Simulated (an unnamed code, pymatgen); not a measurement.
## TlS₃Br: calculated diffraction lines

Space group Cmmm (no. 65), a = 4.8223 Å, b = 9.9241 Å, c = 5.4539 Å.

```csv
site,atom,x,y,z
2a,Tl,0,0,0
2c,Br,1/2,0,1/2
4e,S,1/4,3/4,0
2d,S,0,0,1/2
```

The structure is made up (other elements in a known structure type) and was relaxed with DFT (PBEsol) in that symmetry; it need not be stable.

Give the powder pattern for neutrons of λ = 1.494 Å, 2θ from 0° to 65° (the 25 strongest lines; no thermal factor).

```
2θ (°)   d (Å)      I  hkl
15.745  5.4539    9.1  001
17.317  4.9620   52.7  020
19.834  4.3373   11.6  110
23.487  3.6703   15.5  021
25.424  3.3947  100.0  111
31.797  2.7269   58.8  002
35.046  2.4810   49.1  040
35.659  2.4397   52.9  131
36.096  2.4111   12.9  200
36.429  2.3898   25.4  022
37.759  2.3086    6.9  112
40.297  2.1687   76.1  220
48.040  1.8351   56.0  042
48.856  1.8063   15.2  202
50.861  1.7396   28.4  151
51.191  1.7291   14.0  240
52.220  1.6973   97.5  222
52.915  1.6766   26.6  113
53.697  1.6540    6.5  060
53.899  1.6483    6.9  241
58.720  1.5236   22.5  311
59.180  1.5128   22.3  133
61.533  1.4603   21.0  242
63.770  1.4142   10.0  062
64.623  1.3975   19.6  331
```

The strongest lines are 111 at 25.42°, 222 at 52.22° and 220 at 40.30°. These are simulated lines (pymatgen; kinematic powder neutron diffraction, constant wavelength, bound coherent scattering lengths of natural elements, Lorentz factor 1/(sin² θ cos θ), nuclear scattering alone).

Intensity goes as |F|² × multiplicity × Lorentz factor, with F = Σ b exp(−B s²) × Σ exp 2πi(hx + ky + lz) over the elements, s = sin θ/λ (b in fm):

| hkl | s (Å⁻¹) | Tl: b·T × phase sum | Br: b·T × phase sum | S: b·T × phase sum | abs F | m | L | I |
| --- | --- | --- | --- | --- | --- | --- | --- | --- |
| 111 | 0.147 | 8.78 × (2.00) | 6.79 × (2.00) | 2.85 × (-2.00) | 25.4 | 8 | 21.2 | 100.0 |
| 042 | 0.272 | 8.78 × (2.00) | 6.79 × (2.00) | 2.85 × (6.00) | 48.2 | 4 | 6.6 | 56.0 |
| 040 | 0.202 | 8.78 × (2.00) | 6.79 × (2.00) | 2.85 × (6.00) | 48.2 | 2 | 11.6 | 49.1 |

For 111, |F| is 53 % of what all atoms in phase would give; for 111 it is 53 %.

What the underlying runs cost (TlS3Br), all on 4 threads of Arm Neoverse V1, shared host:

| program | run | level | atoms | k-mesh | cutoff | wall time |
| --- | --- | --- | --- | --- | --- | --- |
| pymatgen | neutron powder pattern | – | – | – | – | 1.5 s |
| unnamed code | cell relaxation | PBEsol | 5 | 6×6×6 | 420 eV | 36 s |

[Logs are printed without paths, hosts, clocks, repeated set-up lines and the standing remarks that a program may print on its own settings, such as how far it seeks lower states.]

[A formula made up here can match a known compound.]
